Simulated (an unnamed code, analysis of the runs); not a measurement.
# Scatterers in a linear Se chain, part 2 of 5

Wanted: T(E), conductance and thermopower of the chain with each of a few defects.

unnamed code; DFT LDA, plane waves, PAW; relaxation of a chain's period (the session's first sound run).

So far, channels at the energy nearest the Fermi level, one spin: step 3 (the perfect wire) 3.

**4. The open system, 14 atoms, defect one atom moved sideways, not relaxed**

This step: DFT LDA, plane waves, PAW; transmission of a junction in a chain (unnamed code).

System of this step: linear Se chain, one atom moved sideways, not relaxed. The cell holds 14 atoms: 14 Se. Cell: a = 7.500 Å, b = 7.500 Å, c = 32.700 Å, α = 90.0°, β = 90.0°, γ = 90.0°. Regions: held atoms, 8 atoms (8 Se); free atoms, 6 atoms (6 Se). Vacuum lies along a and b. The structure's axis is c.

The cell is now read as a scatterer between two semi-infinite leads, named by two sites one period apart. The scattering states in its self-consistent potential are matched to the leads' states at each energy. One point across is taken, as for a wire in vacuum.

input.yaml

```yaml
crystal:
  lattice:
    - [7.5, 0.0, 0.0]
    - [0.0, 7.5, 0.0]
    - [0.0, 0.0, 32.7001899415]
  atoms:
    - { symbol: Se, position: [0.5, 0.5, 0.0] }
    - { symbol: Se, position: [0.5, 0.5, 0.071428571] }
    - { symbol: Se, position: [0.5, 0.5, 0.142857143] }
    - { symbol: Se, position: [0.5, 0.5, 0.214285714] }
    - { symbol: Se, position: [0.5, 0.5, 0.285714286] }
    - { symbol: Se, position: [0.5, 0.5, 0.357142857] }
    - { symbol: Se, position: [0.5, 0.5, 0.428571429] }
    - { symbol: Se, position: [0.553333333, 0.5, 0.5] }
    - { symbol: Se, position: [0.5, 0.5, 0.571428571] }
    - { symbol: Se, position: [0.5, 0.5, 0.642857143] }
    - { symbol: Se, position: [0.5, 0.5, 0.714285714] }
    - { symbol: Se, position: [0.5, 0.5, 0.785714286] }
    - { symbol: Se, position: [0.5, 0.5, 0.857142857] }
    - { symbol: Se, position: [0.5, 0.5, 0.928571429] }
kpoints:
  mp_grid: { grid: [1, 1, 4] }
scf:
  occupations: { method: fermi_dirac, width: 0.05 }
hamiltonian:
  xc: lda
output:
  transmission:
    e_range: [-2, 2]
    de: 0.035
    kmesh: [1, 1]
    reduced_basis: true
    leads: [[13, 0]]
  dos: { projected: true, e_range: [-4, 3] }
  write_potential: true
  write_density: true
  volumetric_format: npy
  elf: true
```

On the command line:

```sh
> dft run input.yaml --threads 4 --pin off --max-ram 8192MiB --backend cpu --events-out ev --progress --plain --runs-dir out
```

Numbers of over 12 decimals in the logs are rounded to 6 here.

The log of the run:

```text
[...]
Crystal: 14 atoms, lattice volume = 1839.386 Å³
Basis set: ecut = 420 eV, 35973 PW (Γ)
Bands: 135, of which v1, the nominal top of the filled ones, is band 112 counted from 1 (111 counted from 0)
Symmetry: 4 space group operations
[...]
k-points: 3 of 4
[...]
SCF iter   1: F=—  HF=-75354.011855 eV  |F-HF|=—  |Δ(HF+E_count)|=         —  Δρ=3.91e-3  dr2=3.53e-1  ethr=1.77e-3  ⟨swp⟩=6.0  Hψ=1563  notcnv=0  defer=7
[...]
SCF iter   7: F=-75353.910612 eV  HF=-75353.910612 eV  |F-HF|=4.72e-8  |Δ(HF+E_count)|=   1.42e-7  Δρ=1.39e-6  dr2=6.09e-8  ethr=4.46e-11  ⟨swp⟩=11.7  Hψ=1407  notcnv=0
SCF 1 converged in 7 iterations: F = -75353.910612 eV  dr2 = 6.09e-8
[...]
transmission: 41 of 246 steps passed
transmission: 82 of 246 steps passed
[...]
transmission: 246 of 246 steps passed
WARN: The output density's exchange-correlation potential varies sharply where the density is thin. Do not read a vacuum level from v_tot or v_xc, or from such a field of the output density. On a cell that repeats whose density bears no net charge and no dipole along the vacuum's axis use v_es (v_loc + v_h of the components); under efield.dipole_correction with no amplitude use v_es + v_field, which holds any externa [...]
SCF converged after 7 iterations
Free energy (F): -75353.910612 eV
[...]
Internal energy: -75353.813552 eV  (E = F + TS)
E sigma→0 (E₀):  -75353.862082 eV
Entropy (-TS):   -0.097060 eV (-6.933 meV/atom)
Fermi energy:    -3.070773 eV
[...]
--- Band table (eV) ---
  k-point 0: bands = [... 108 lower, -3.9679, -3.3872, -3.3851, -3.3704, -3.3505, -2.5694, -2.4876, -2.4859, ... 19 higher]
  k-point 1: bands = [... 108 lower, -3.6388, -3.6232, -3.4175, -3.1350, -3.0576, -2.7478, -2.6786, -2.3502, ... 19 higher]
  k-point 2: bands = [... 108 lower, -3.8743, -3.8605, -3.0429, -2.9818, -2.9043, -2.8955, -2.5883, -2.5790, ... 19 higher]
--- Transmission ---
  basis      : 497 plane waves across, 41 finite elements along
  points     : 1, standing for a mesh of 1 x 1
[...]
crystal 0  : Se1, at the sites [13, 0], period 2.3357 Å, over 30.36 Å; its Hamiltonian steps by up to 3.4 meV
[...]
filled         : 11.7 meV over the level at which it is neutral
    channels       : 3.000000e0 a spin
[...]
junction   : crystal 0 to crystal 0, 0.47 to 30.83 Å
    transmission   : 2.972340e0 a spin
    error estimate : 5.215952e-4 a spin from the reduction of the transverse basis, at the most 1.800371e-3 at -1.265000 eV
    conductance    : 4.0937e14 S/m² at 300 K (4.0936e14 on every other energy)
    error estimate : 0.0 % from the energy spacing and 0.0 % from band edges of the leads and from resonances (wavevectors taken as independent; lower de), 0.0 % from the reduction of the transverse basis, 0.0 % from the steps of its leads' Hamiltonians or their offsets (lay more layers), 0.0 % from the distance to neutral
    resistance     : 2.2879e-5 Ω µm² beyond half of each lead's own
```

The job ended after 48 s (4 threads of Arm Neoverse V1, shared host; peak memory 2.8 GiB).

This step gave:

| Property | Result |
| --- | --- |
| energy at zero smearing | -75353.8621 eV |
| transmission at the energy nearest the Fermi level, one spin | 2.972 |
| step of the lead's Hamiltonian | 3.4 meV |
| conductance of the junction | 2.972 G₀ |

Table of transmission, one spin by energy, zero at the Fermi level:

```csv
energy (eV),"transmission, one spin"
-2.000,2.98
-1.790,2.99
-1.615,3.00
-1.405,3.00
-1.195,2.98
-0.985,2.99
-0.810,2.99
-0.600,2.98
-0.390,2.98
-0.215,2.98
-0.005,2.97
0.205,2.96
0.415,2.92
0.590,2.85
0.800,2.70
1.010,0.946
1.185,0.984
1.395,0.988
1.605,0.990
1.815,0.990
```

The open channels of the lead, one spin by energy, zero at the Fermi level:

```csv
energy (eV),"open channels of the lead, one spin"
-2.00,3
-1.90,3
-1.79,3
-1.69,3
-1.58,3
-1.48,3
-1.37,3
-1.23,3
-1.12,3
-1.02,3
-0.92,3
-0.81,3
-0.70,3
-0.60,3
-0.49,3
-0.39,3
-0.28,3
-0.18,3
-0.07,3
-0.01,3
0.07,3
0.17,3
0.28,3
0.38,3
0.48,3
0.59,3
0.69,3
0.80,3
0.91,3
1.01,1
1.11,1
1.22,1
1.36,1
1.47,1
1.57,1
1.68,1
1.78,1
1.89,1
1.99,1
```

Projected DOS an atom over height of the atomic layer and energy from the Fermi level. Layers: Se Se Se Se Se Se Se Se Se Se Se Se Se Se (hydrogen named only where alone); broadened by a Gaussian of 0.15 eV, since few k-points sample the long cell.

Ten even steps from '0' (0.10 states/eV) to '9' (2.38 states/eV), each cell a mean:
```
00000000000000
22222111112222
44444433344444
33344433344433
32222333332222
22222222222222
22322332332232
22222222222222
22222222222222
22222233322222
22222222222222
22222223222222
32323333333232
32323233323232
33333334333333
33333344433333
44453455543544
66655776775566
98889965699888
44444322234444
00000000000000
00000000000000
```
Columns: height of the atomic layer (Å) from 0 to 30.4; rows upwards: energy from the Fermi level (eV) from -3.98 to 1.47.

Electrostatic potential energy in the ca plane at fractional y = 0.500, with atoms of Se within 0.2 Å of it. With pseudopotentials it is smooth inside the atoms' cores, unlike the true potential.

Values in eV, 11 rows by 16 columns, each cell a mean:
```
  2   2   2   2   2   2   2   2   2   2   2   2   2   2   2   2
  2   2   2   2   2   2   2   2   2   2   2   2   2   2   2   2
  1   2   2   2   2   2   2   2   2   2   2   2   2   2   2   2
-10  -1  -3   0  -3   0  -2  -1  -1  -2   0  -3   0  -3  -1  -1
-17 -15 -19 -11 -20 -11 -19 -15 -15 -18 -11 -20 -11 -19 -14 -16
-17 -17 -15 -18 -13 -17 -16 -17 -17 -16 -17 -13 -18 -15 -17 -18
 -3 -10 -16  -7 -18  -7 -15 -11 -11 -15  -7 -18  -7 -16 -10 -12
  2   1   0   1   0   1   0   1   1   0   1   0   1   0   1   1
  2   2   2   2   2   2   2   2   2   2   2   2   2   2   2   2
  2   2   2   2   2   2   2   2   2   2   2   2   2   2   2   2
  2   2   2   2   2   2   2   2   2   2   2   2   2   2   2   2
```
Columns run along c (16.0 Å, from fractional 0.51 to 1.00 of the cell; values clipped at the 3rd and 97th percentile), rows up along a (7.5 Å). Atoms in or near the plane, at fractional coordinates: Se at (0.57, 0.50), Se at (0.64, 0.50), Se at (0.71, 0.50), Se at (0.79, 0.50), Se at (0.86, 0.50), Se at (0.93, 0.50).

ELF in the ca plane at fractional y = 0.500, with atoms of Se within 0.2 Å of it. It is the smooth field of the valence electrons, not physical close to the nuclei.

Ten even steps from '0' (0.00) to '9' (0.83), each cell a mean:
```
00000000000000000000000000000000000000000000
00000000000000000000000000000000000000000000
21000000000000000000000000000000000000000000
53100110000111000111000011100011100001100001
85211332101343111243211234210134310124421123
98424675223676323577422477532367642257752247
98546998536898635899744799853689863489974369
78658999657999756999855899965799975699985589
37668778768878867877866877876787886787786687
57677326767425767623766732676752476762377673
98677547767646767745766754776764676774576685
97469999658999757999866899975799985699986689
74358998547999646899745899854699974589985479
42147987325787424788633688732478852368863358
10024664112564212455311355421246521145531135
00002331001222100122100122100122210012210012
00000110000000000000000000000000000000000000
00000000000000000000000000000000000000000000
00000000000000000000000000000000000000000000
00000000000000000000000000000000000000000000
```
Columns run along c (16.0 Å, from fractional 0.51 to 1.00 of the cell), rows up along a (7.5 Å). Atoms in or near the plane, at fractional coordinates: Se at (0.57, 0.50), Se at (0.64, 0.50), Se at (0.71, 0.50), Se at (0.79, 0.50), Se at (0.86, 0.50), Se at (0.93, 0.50).

Valence density in the ca plane at fractional y = 0.500, with atoms of Se within 0.2 Å of it. It is the smooth field of the valence electrons, not physical close to the nuclei.

Ten steps, logarithmic in the rise over the least value, from '0' (0 e/Å³) to '9' (35 e/Å³), each cell a mean:
```
00000000000000000000000000000000000000000000
00000000000000000000000000000000000000000000
00000000000000000000000000000000000000000000
00000000000000000000000000000000000000000000
00000000000000000000000000000000000000000000
10000000000000000000000000000000000000000000
21100110000111000011000011000011100001100001
63111222111222111222111122211122211122211112
84223664212565212466311366421256521246632135
74225996224897323698522589632379842269952248
32124885223786322587422478522368732258842247
11112442112343211344211244311234321124421123
00001111001111100111100111100111110011110011
00000000000000000000000000000000000000000000
00000000000000000000000000000000000000000000
00000000000000000000000000000000000000000000
00000000000000000000000000000000000000000000
00000000000000000000000000000000000000000000
00000000000000000000000000000000000000000000
00000000000000000000000000000000000000000000
```
Columns run along c (16.0 Å, from fractional 0.51 to 1.00 of the cell), rows up along a (7.5 Å). Atoms in or near the plane, at fractional coordinates: Se at (0.57, 0.50), Se at (0.64, 0.50), Se at (0.71, 0.50), Se at (0.79, 0.50), Se at (0.86, 0.50), Se at (0.93, 0.50).

By hand: the program gives 4.0937 × 10^14 S/m² over the cell's cross-section of 56.25 Å² = 5.625 × 10^-19 m², so one cell conducts 2.303 × 10^-4 S. Divided by G0 = 2e²/h = 7.748 × 10^-5 S this is 2.97 G0, a resistance of 4.34 kΩ.

The conductance is 2.97 G₀, with 3 channels a spin open in the lead. The lead's Hamiltonian steps by 3.4 meV, which the program lets pass, though it counts in the error estimate.

**5. Landauer integrals, 14 atoms**

This step: Landauer integrals over the computed T(E), interpolated linearly between its energies (analysis of the runs above).

Conductance and thermopower are moments of T(E) over the thermal window; sliding the window along E stands for a gate that leaves T(E) rigid.

This step gave:

```yaml
conductance_at_300_k_interpolated_from_t_e: 2.972 G₀
thermopower_at_300_k: 0.1054 μV/K
lorenz_number_over_l0: 0.9991
```

T(E) held rigid; rough near sharp steps of T(E). The conductance at 300 K by shift of the leads' level:

shift of the leads' level (eV), conductance at 300 K (G₀) and a bar from the least value:
```
    -1.65       3.00 ##############################
    -1.55       3.00 ##############################
    -1.40       3.00 ##############################
    -1.30       2.99 ##############################
    -1.20       2.99 ##############################
    -1.10       2.99 ##############################
    -0.95       2.99 ##############################
    -0.85       2.99 ##############################
    -0.75       2.99 ##############################
    -0.65       2.99 ##############################
    -0.50       2.98 ##############################
    -0.40       2.98 ##############################
    -0.30       2.98 ##############################
    -0.15       2.98 ##############################
    -0.05       2.97 ##############################
     0.05       2.97 ##############################
     0.15       2.96 #############################
     0.30       2.94 #############################
     0.40       2.92 #############################
     0.50       2.89 ############################
     0.65       2.81 ###########################
     0.75       2.74 ##########################
     0.85       2.62 ########################
     0.95       2.18 ##################
     1.10       1.00 
     1.20       0.98 
     1.30       0.99 
     1.40       0.99 
     1.55       0.99 
     1.65       0.99
```

T(E) held rigid; rough near sharp steps of T(E). Table of thermopower at 300 K by shift of the leads' level:

```csv
shift of the leads' level (eV),thermopower at 300 K (μV/K)
-1.65,-0.0275
-1.55,-0.0104
-1.40,0.0126
-1.30,0.146
-1.20,0.00219
-1.10,-0.0636
-0.95,0.0315
-0.85,0.0411
-0.75,0.0467
-0.65,0.0493
-0.50,0.0470
-0.40,0.0432
-0.30,0.0411
-0.15,0.0533
-0.05,0.0819
0.05,0.136
0.15,0.226
0.30,0.451
0.40,0.679
0.50,0.983
0.65,1.62
0.75,2.40
0.85,5.56
0.95,31.1
1.10,8.81
1.20,0.0153
1.30,-0.149
1.40,-0.0808
1.55,-0.0343
1.65,-0.0176
```

The two levels move by half the bias each and T(E) is held rigid. Table of current from the zero-bias T(E) by bias:

```csv
bias (V),current from the zero-bias T(E) (μA)
0.000,0
0.100,23.0
0.200,46.0
0.300,69.1
0.400,92.1
0.500,115
0.600,138
0.700,161
0.800,184
0.900,207
1.000,229
1.100,252
1.200,275
1.300,297
1.400,320
1.500,342
1.600,364
1.700,386
1.800,407
1.900,428
2.000,447
```

By hand, Mott's formula: S = −(π²k²T/3e) d ln T/dE, and π²k²T/3e = 7.33 μV/K × eV at 300 K. The computed T is 2.97 at -0.075 eV and 2.97 at +0.065 eV, so d ln T/dE ≈ -0.0137 per eV and S ≈ 0.100 μV/K, against 0.105 from the integrals.

The thermopower is 0.105 μV/K. The Lorenz ratio is 1.00, where the Wiedemann-Franz law gives 1. Moving the level by up to 0.1 eV either way gives 0.065 to 0.18 μV/K.

(Continued in part 3 of 5.)

[Logs are printed without paths, hosts, clocks, repeated set-up lines and the standing remarks that a program may print on its own settings, such as how far it seeks lower states.]

[Hosts, paths, dates, database ids (printed as entryN), source tags and the programs' standing remarks are cut or masked in the printed files.]
